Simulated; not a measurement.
# From PBE to G0W0: ZrSe2 (1T monolayer)

Wanted: the fundamental gap of ZrSe2 (1T monolayer) with a many-body correction, and what it costs.

Program: an electronic-structure code. Level of theory: PBE, then G0W0 on it, plane waves, PAW. Results are calculated unless marked as measured.

### 1. The starting structure

The cell holds 3 atoms: 1 Zr and 2 Se. Its edges and angles: a = 3.764 Å, b = 3.764 Å, c = 29.600 Å, α = 90.0°, β = 90.0°, γ = 120.0°. Vacuum lies along c.

Coordinates:

```cif
data_structure
_symmetry_space_group_name_H-M 'P 1'
_symmetry_Int_Tables_number 1
_cell_length_a 3.7637
_cell_length_b 3.7637
_cell_length_c 29.6000
_cell_angle_alpha 90.000
_cell_angle_beta 90.000
_cell_angle_gamma 120.000
_cell_volume 363.11
loop_
_atom_site_label
_atom_site_type_symbol
_atom_site_fract_x
_atom_site_fract_y
_atom_site_fract_z
_atom_site_occupancy
Zr1 Zr 0.00000 0.00000 0.50000 1
Se2 Se 0.33333 0.66667 0.55365 1
Se3 Se 0.66667 0.33333 0.44635 1
```

The structure was relaxed with PBE-D3(BJ). The runs that relaxed it are not among those shown. The Coulomb interaction is cut off across the vacuum.

### 2. Bands along the symmetry lines

Levels along a band path, at the cheap level, show where the edges lie and whether the meshes to come will hold them.

This step: DFT, PBE, plane waves, PAW; PAW set soft_1.

Contents of input.yaml:

```yaml
crystal:
  lattice:
    - [3.7636577086, 0.0, 0.0]
    - [-1.8818288543, 3.2594231868, 0.0]
    - [0.0, 0.0, 29.6]
  atoms:
    - { symbol: Zr, position: [0.0, 0.0, 0.5] }
    - { symbol: Se, position: [0.3333333333, 0.6666666667, 0.5536515702] }
    - { symbol: Se, position: [0.6666666667, 0.3333333333, 0.4463484298] }
  periodic: [true, true, false]
kpoints:
  mp_grid: { grid: [6, 6, 1] }
  band_path:
    path:
      - [0, 0, 0]
      - [0.5, 0, 0]
      - [0.3333333333333, 0.3333333333333, 0]
      - [0, 0, 0]
    npoints: 10
hamiltonian:
  xc: pbe
  pseudopotentials: { kind: paw, paw: { folder: soft_1 } }
scf:
  occupations: { method: fermi_dirac, width: 0.02 }
  n_extra_bands: 5
output:
  eigenvalues: true
  write_density: true
  write_potential: true
  elf: true
  volumetric_format: npy
```

Run with:

```console
$ dft run input.yaml --threads 8 --pin off --max-ram 17510MiB --backend cpu --events-out ev --progress --plain --runs-dir out
```

Numbers of over 12 decimals in the logs are rounded to 6 here.

What it wrote:

```text
scf.n_extra_bands = 5 over 22 filled bands (N_el = 44.0): the run solves 27 bands
Engine: dft, aarch64-unknown-linux-gnu
Pseudopotentials: kind: paw
Pseudopotential: Zr, paw, valence charge 12, recommended cutoff 420 eV (normal), soft_1/Zr.paw
Pseudopotential: Se, paw, valence charge 16, recommended cutoff 420 eV (normal), soft_1/Se.paw
Functional definition: PBE
  parameter kappa = 0.804
  parameter beta = 0.066725
  exchange = pbe_x(kappa = kappa, mu = beta*pi^2/3)
  correlation = pbe_c(beta = beta)
Crystal: 3 atoms, lattice volume = 363.114 Å³
Basis set: ecut = 420 eV, 7131 PW (Γ)
Bands: 27, of which v1, the nominal top of the filled ones, is band 22 counted from 1 (21 counted from 0)
Symmetry: 12 space group operations
Space group: P-3m1 (ITA 164), of the structure as read, at distance tolerance 7.1e-5 Å
k-points: 7 of 36
Non-local potential: Zr, projectors of the file, l = 0: 3, l = 1: 2, l = 2: 2, l = 3: 1
Non-local potential: Se, projectors of the file, l = 0: 2, l = 1: 2, l = 2: 3, l = 3: 1
PAW form: soft (Blöchl's): semilocal exchange-correlation on the pseudo side does not see the compensation charge
PAW one-centre angular grid: Zr, 590 points (default); XC on 64 Gauss nodes
PAW one-centre angular grid: Se, 590 points (default); XC on 64 Gauss nodes
Initial density: superposition of atomic densities (neutral atoms: chi_scale 0, normalization atom)
Initial wavefunctions: pseudopotential atomic-orbital guess
Functional: x = pbe(κ = 0.804, μ = 0.219515), c = pbe(β = 0.066725)
SCF iter   1: F=—  HF=-15126.574140 eV  |F-HF|=—  |Δ(HF+E_count)|=         —  Δρ=1.76e-2  dr2=1.74e0  ethr=3.10e-3  ⟨swp⟩=13.7  Hψ=1173  notcnv=0
preconditioner: auto → Resta (q_TF=auto, 1.919 Å⁻¹)  ε∞=1.9  [insulator: Δε(μ)=1.007 eV  Ē_g=8.370 eV  σ=0.020 eV  W_gap=1.00  n_scr=18 (ndim 8)  ℏωp=7.8 eV  f_vac=0.761  D(μ)=0.00/eV (n_scr^D=0)  ε∞_Penn≈1.9  vacuum switching on, ρ_ref=5.1e-3 e/Å³]
SCF iter   2: F=—  HF=-15126.124669 eV  |F-HF|=—  |Δ(HF+E_count)|=   4.49e-1  Δρ=7.49e-3  dr2=3.18e-1  ethr=3.10e-3  ⟨swp⟩=4.0  Hψ=434  notcnv=0  defer=6
SCF iter   3: F=—  HF=-15126.099529 eV  |F-HF|=—  |Δ(HF+E_count)|=   2.51e-2  Δρ=4.74e-3  dr2=1.54e-1  ethr=7.23e-4  ⟨swp⟩=3.6  Hψ=346  notcnv=0  defer=6
SCF iter   4: F=—  HF=-15126.078624 eV  |F-HF|=—  |Δ(HF+E_count)|=   2.09e-2  Δρ=1.82e-3  dr2=9.45e-3  ethr=3.50e-4  ⟨swp⟩=3.4  Hψ=346  notcnv=0  defer=6
SCF iter   5: F=—  HF=-15126.079278 eV  |F-HF|=—  |Δ(HF+E_count)|=   6.54e-4  Δρ=2.92e-4  dr2=4.63e-4  ethr=2.15e-5  ⟨swp⟩=3.6  Hψ=355  notcnv=0  defer=5
SCF iter   6: F=—  HF=-15126.079337 eV  |F-HF|=—  |Δ(HF+E_count)|=   5.83e-5  Δρ=1.21e-4  dr2=2.92e-5  ethr=1.05e-6  ⟨swp⟩=3.1  Hψ=389  notcnv=0  defer=5
SCF iter   7: F=—  HF=-15126.079336 eV  |F-HF|=—  |Δ(HF+E_count)|=   4.86e-7  Δρ=2.54e-5  dr2=1.66e-6  ethr=6.64e-8  ⟨swp⟩=3.1  Hψ=315  notcnv=0  defer=5
SCF iter   8: F=—  HF=-15126.079336 eV  |F-HF|=—  |Δ(HF+E_count)|=   1.56e-7  Δρ=7.09e-6  dr2=1.17e-7  ethr=3.78e-9  ⟨swp⟩=3.1  Hψ=321  notcnv=0  defer=5
SCF iter   9: F=-15126.079336 eV  HF=-15126.079336 eV  |F-HF|=6.21e-9  |Δ(HF+E_count)|=   9.43e-9  Δρ=8.31e-7  dr2=4.65e-9  ethr=2.27e-10  ⟨swp⟩=11.3  Hψ=715  notcnv=0
SCF 1 converged in 9 iterations: F = -15126.079336 eV  dr2 = 4.65e-9
  greatest PAW one-centre occupation: 1.000 electrons in one spin orbital (limit 2), on the Se atom at site 2 (counted from 0), in its partial waves of l = 2
NSCF: frozen V_eff on 31 k-points
WARN: The output density's exchange-correlation potential varies sharply where the density is thin. Do not read a vacuum level from v_tot or v_xc, or from such a field of the output density. On a cell that repeats whose density bears no net charge and no dipole along the vacuum's axis use v_es (v_loc + v_h of the components); under efield.dipole_correction with no amplitude use v_es + v_field, which holds any externa [...]
SCF converged after 9 iterations
Free energy (F): -15126.079336 eV
Harris-Foulkes:  -15126.079336 eV  (|F-HF|=6.21e-9)
Internal energy: -15126.079333 eV  (E = F + TS)
E sigma→0 (E₀):  -15126.079335 eV
Entropy (-TS):   -0.000003 eV (-0.001 meV/atom)
Fermi energy:    -5.342320 eV
--- Per-component energies (eV) ---
  E_band       = -1522.487326
  E_kinetic    = 537.204580
  E_local      = -88078.475421  (includes V_loc(G=0)·N_el)
  E_nonlocal   = -636.261801
  E_hartree    = 43744.622342
  E_xc         = -325.814853
  E_vxc        = -364.609964  (∫ρ·V_xc dr)
  E_paw        = -7223.280308  (= ΣΔE_a)
  E_vpaw       = -469.583091  (= ΣTr[D̂ρ^β])
  E_aug_tail   = -0.000783  (compensation charges beyond the density's cutoff)
  E_ewald      = 36855.926911
  E_smearing   = -0.000003  (= −TS)
  E_closure    = -0.000000  (closes the sum)
  Σ components = -15126.079336   (vs F -15126.079336, Δ=0.00e0)
--- Band table (eV; the first three rows and the last of 7) ---
  k-point 0: bands = [... 18 lower, -8.0573, -6.7532, -5.5383, -5.5383, -4.4470, -4.4470, -3.9018, -1.0521, ... 1 higher]
  k-point 1: bands = [... 18 lower, -7.9445, -7.1724, -6.3167, -6.2182, -4.5027, -3.6889, -3.4027, -1.9485, ... 1 higher]
  k-point 2: bands = [... 18 lower, -8.2987, -7.9174, -6.7568, -6.6176, -4.9536, -3.1006, -2.8459, -1.2781, ... 1 higher]
  k-point 6: bands = [... 18 lower, -9.0228, -7.7191, -7.7191, -7.5742, -3.6659, -3.1293, -3.1293, -1.1247, ... 1 higher]
```

Run time: 1.8 s. Hardware: 8 threads of Arm Neoverse V1, shared host; peak memory 0.72 GiB.

The column dr2 measures how far the density is from self-consistency, as an energy; F and HF (Harris–Foulkes) agree once it is small.

Numbers from this step:

```yaml
filled_bands: 22
gap: 0.4000 eV
valence_top_at: Γ
conduction_bottom_at: M
least_direct_gap: 1.091 eV
cell_height: 29.60 Å
thickness_between_outer_atoms: 3.176 Å
ionisation_potential_top_face: 5.538 eV
electron_affinity_top_face: 5.138 eV
```

The gap is indirect, with the least direct gap 0.69 eV higher.

The electronic bands at the labelled points (eV, zero at the top of the highest nominally filled band):

| point | band 19 | band 20 | band 21 | band 22 | band 23 | band 24 | band 25 | band 26 |
| --- | --- | --- | --- | --- | --- | --- | --- | --- |
| Γ | -2.52 | -1.22 | 0.00 | 0.00 | 1.09 | 1.09 | 1.64 | 4.49 |
| halfway | -2.57 | -2.35 | -0.97 | -0.86 | 0.80 | 2.21 | 2.43 | 3.68 |
| M | -2.63 | -2.48 | -1.56 | -1.06 | 0.40 | 2.62 | 3.00 | 4.76 |
| halfway | -2.55 | -2.42 | -2.11 | -1.63 | 1.20 | 2.58 | 2.72 | 4.15 |
| K | -3.48 | -2.18 | -2.18 | -2.04 | 1.87 | 2.41 | 2.41 | 4.41 |
| halfway | -2.88 | -2.12 | -1.77 | -0.87 | 1.37 | 1.76 | 2.76 | 3.74 |
| Γ | -2.52 | -1.22 | 0.00 | 0.00 | 1.09 | 1.09 | 1.64 | 4.49 |

Electrostatic potential energy in the ca plane at fractional y = 0.000, with atoms of Zr within 0.2 Å of it. With pseudopotentials it is smooth inside the atoms' cores, unlike the true potential.

Ten even steps from '0' (-42 eV) to '9' (0 eV), each cell a mean:
```
99999999999999999999860000168999999999999999
99999999999999999999874001478999999999999999
99999999999999999999887556788999999999999999
99999999999999999998888888888899999999999999
99999999999999999988888999888889999999999999
99999999999999999988888888888899999999999999
99999999999999999998888777888899999999999999
99999999999999999999886313688999999999999999
99999999999999999999862000278999999999999999
99999999999999999999850000068999999999999999
```
Columns run along c (16.0 Å, from fractional 0.20 to 0.74 of the cell; values clipped at the 3rd and 97th percentile), rows up along a (3.8 Å). Atoms in or near the plane, at fractional coordinates: Zr at (0.50, 0.00).

Valence density in the ca plane at fractional y = 0.000, with atoms of Zr within 0.2 Å of it. It is the smooth field of the valence electrons, not physical close to the nuclei.

Ten steps, logarithmic in the rise over the least value, from '0' (0.0 e/Å³) to '9' (4.1 e/Å³), each cell a mean:
```
00000000000000000012248999742210000000000000
00000000000000000122346888643211000000000000
00000000000000001123444555443321000000000000
00000000000000001234444333444432100000000000
00000000000000001244544333445442100000000000
00000000000000001234444333444432100000000000
00000000000000001234444444444432100000000000
00000000000000000123345676543321000000000000
00000000000000000112247999742211000000000000
00000000000000000011248999842110000000000000
```
Columns run along c (16.0 Å, from fractional 0.20 to 0.74 of the cell), rows up along a (3.8 Å). Atoms in or near the plane, at fractional coordinates: Zr at (0.50, 0.00).

### 3. The quasiparticle correction

G0W0 replaces the xc potential by the self-energy, built once from these orbitals. Only a window of levels is corrected, while the sums run over the empty bands that the input names. This step takes PAW set soft_1 files.

This step: G0W0 on PBE, plane waves, PAW; PAW set soft_1.

input.yaml, the sections that differ from step 2:

```yaml
kpoints:
  mp_grid: { grid: [6, 6, 1] }
scf:
  occupations: { method: fixed }
  convergence: { dr2_threshold: 1.0e-10 }
gw:
  n_empty_bands: 535
  ecut_chi: 75.0
  qp_bands: [v2, c2]
  qp_kpoints: band_edges
  screening: { model: contour_deformation }
# crystal, hamiltonian: as in step 2
# output: removed
```

What it wrote:

```text
[...]
Crystal: 3 atoms, lattice volume = 363.114 Å³
Basis set: ecut = 420 eV, 7131 PW (Γ)
Bands: 27, of which v1, the nominal top of the filled ones, is band 22 counted from 1 (21 counted from 0)
Symmetry: 12 space group operations
[...]
k-points: 7 of 36
[...]
SCF iter   1: F=—  HF=-15126.570837 eV  |F-HF|=—  |Δ(HF+E_count)|=         —  Δρ=1.76e-2  dr2=1.74e0  ethr=3.10e-3  ⟨swp⟩=6.7  Hψ=798  notcnv=0  defer=19
[...]
SCF iter  10: F=-15126.079336 eV  HF=-15126.079336 eV  |F-HF|=7.46e-11  |Δ(HF+E_count)|=  1.06e-10  Δρ=3.97e-8  dr2=3.07e-12  ethr=1.00e-12  ⟨swp⟩=16.3  Hψ=1025  notcnv=0
SCF 1 converged in 10 iterations: F = -15126.079336 eV  dr2 = 3.07e-12
[...]
NSCF: frozen V_eff on 7 k-points
G₀W₀ screening: q 1/7
[... further progress lines ...]
SCF converged after 10 iterations
Free energy (F): -15126.079336 eV
[...]
Internal energy: -15126.079336 eV  (E = F + TS)
E sigma→0 (E₀):  -15126.079336 eV
Fermi energy:    -5.538258 eV
[...]
--- Band table (eV; the first three rows and the last of 7) ---
  k-point 0: bands = [... 18 lower, -8.0573, -6.7532, -5.5383, -5.5383, -4.4470, -4.4470, -3.9018, -1.0521, ... 1 higher]
  k-point 1: bands = [... 18 lower, -7.9444, -7.1724, -6.3167, -6.2181, -4.5027, -3.6889, -3.4027, -1.9485, ... 1 higher]
  k-point 2: bands = [... 18 lower, -8.2986, -7.9174, -6.7568, -6.6175, -4.9535, -3.1006, -2.8459, -1.2781, ... 1 higher]
  k-point 6: bands = [... 18 lower, -9.0228, -7.7191, -7.7191, -7.5741, -3.6659, -3.1293, -3.1293, -1.1247, ... 1 higher]
--- G₀W₀: contour deformation, 8 samples at zero and on the imaginary axis and 2 off it, 36 q-points, 535 empty bands' worth ---
  eigenvalues of the whole cell's RPA ε∞ on this k-mesh (on a slab, of 1 + 4πα/V) = 1.1702, 5.7415, 5.7415; static W/v taken at q = 0 is 0.391930
  bands read: the sum over 557 bands ends inside a degenerate multiplet in 1 slot, whose members it reads at an even weight; the widest, k=6: bands 557 to 558 (counted from 1) at 1/2 each
  gw.qp_kpoints: band_edges: 6 of 7 stored k-points solved, in 1 pass; an edge of the gap read off the rows below is read off those points alone
    valence top: of the k-points left out ik 6 came nearest to being solved in a further pass, in band 22 (counted from 1, as in the quasiparticle table): it holds the edge there only if its correction is more favourable than any solved in that band by at least 2.013 eV; those differ by 0.115 eV
    conduction bottom: of the k-points left out ik 6 came nearest to being solved in a further pass, in band 23 (counted from 1, as in the quasiparticle table): it holds the edge there only if its correction is more favourable than any solved in that band by at least 1.472 eV; those differ by 0.114 eV
    ik  band        ε_KS         Σx   Σc(E_QP)       V_xc       Z   E_QP_lin       E_QP  E_QP is
     0    21     -5.5383   -17.4394     1.4107   -15.6842  0.6909    -5.8906    -5.8827  root
     0    22     -5.5383   -17.4394     1.4107   -15.6842  0.6909    -5.8906    -5.8827  root
     0    23     -4.4470   -10.5621    -4.8125   -15.9466  0.6737    -3.8477    -3.8749  root
     0    24     -4.4470   -10.5621    -4.8125   -15.9466  0.6737    -3.8477    -3.8749  root
     1    21     -6.3167   -16.7880     1.9111   -14.4432  0.6773    -6.7647    -6.7503  root
     1    22     -6.2181   -16.7717     1.2201   -15.2306  0.6818    -6.5461    -6.5392  root
     1    23     -4.5027   -10.3046    -4.5648   -15.3877  0.6757    -3.9631    -3.9844  root
     1    24     -3.6889   -11.1091    -4.8402   -16.4785  0.6600    -3.1346    -3.1596  root
     2    21     -6.7568   -17.0707     2.0810   -14.5686  0.6655    -7.1940    -7.1779  root
     2    22     -6.6175   -17.1364     1.7345   -15.0040  0.6764    -7.0275    -7.0154  root
     2    23     -4.9535    -9.9811    -4.2177   -14.6682  0.6830    -4.4680    -4.4841  root
     2    24     -3.1006   -10.8866    -5.6506   -17.1369  0.6446    -2.4724    -2.5009  root
     3    21     -7.0944   -16.9645     2.2556   -14.2444  0.6607    -7.5793    -7.5590  root
     3    22     -6.5984   -17.3942     1.9589   -15.0008  0.6777    -7.0475    -7.0330  root
     3    23     -5.1382   -10.1442    -4.0367   -14.6393  0.6844    -4.6653    -4.6798  root
     3    24     -2.9161   -11.0352    -6.0617   -17.7474  0.6387    -2.2227    -2.2656  root
     4    21     -7.3056   -16.7831     1.7598   -14.6917  0.6578    -7.6440    -7.6371  root
     4    22     -6.4050   -17.2444     1.9812   -14.8408  0.6745    -6.8413    -6.8274  root
     4    23     -4.1657   -10.1430    -4.9417   -15.6131  0.6646    -3.6138    -3.6373  root
     4    24     -3.7791   -10.5081    -4.4286   -15.4027  0.6657    -3.2971    -3.3132  root
     5    21     -7.6340   -17.0164     2.1860   -14.4367  0.6520    -8.0396    -8.0277  root
     5    22     -7.0652   -17.1498     2.2218   -14.4921  0.6606    -7.5183    -7.5010  root
     5    23     -4.2848   -10.4125    -4.4357   -15.3226  0.6707    -3.7918    -3.8104  root
     5    24     -3.1895   -10.5236    -5.3752   -16.4600  0.6481    -2.6033    -2.6284  root
```

Wall time 2.3 min (8 threads); peak memory 5.5 GiB; 18 min of CPU time.

Numbers from this step:

| Property | Result |
| --- | --- |
| bands summed | 557 |
| plane waves in the screening matrix | 551 |
| q-points in the mesh | 36 |
| G0W0 gap on the mesh | 1.203 eV |
| k of the valence top | 0, 0, 0 |
| k of the conduction bottom | 0, -0.5, 0 |
| starting gap on the mesh | 0.4000 eV |
| Z at the valence top | 0.6909 |
| Z at the conduction bottom | 0.6844 |
| least direct G0W0 gap on the computed points | 2.008 eV |

The gap on the mesh goes from 0.40 eV to 1.20 eV, a correction of +0.80 eV. Between the two edge states, bare exchange in place of the xc potential would open the gap by 6.25 eV, and correlation takes back 5.45 eV.

(Part 1 of 2 ends here.)

[Paths, hosts, dates, memory and timing lines, banners, echoed tables and standing remarks are left out of the program output.]

[Logs are printed without paths, hosts, clocks, repeated set-up lines and the standing remarks that a program may print on its own settings, such as how far it seeks lower states.]

[Runs of the session that timed out or met a known fault of the program may be left out.]

[Cells called generated may have been cut or substituted from an entry of the Crystallography Open Database or the Materials Project.]

[Hosts, paths, dates, database ids (printed as entryN), source tags and the programs' standing remarks are cut or masked in the printed files.]
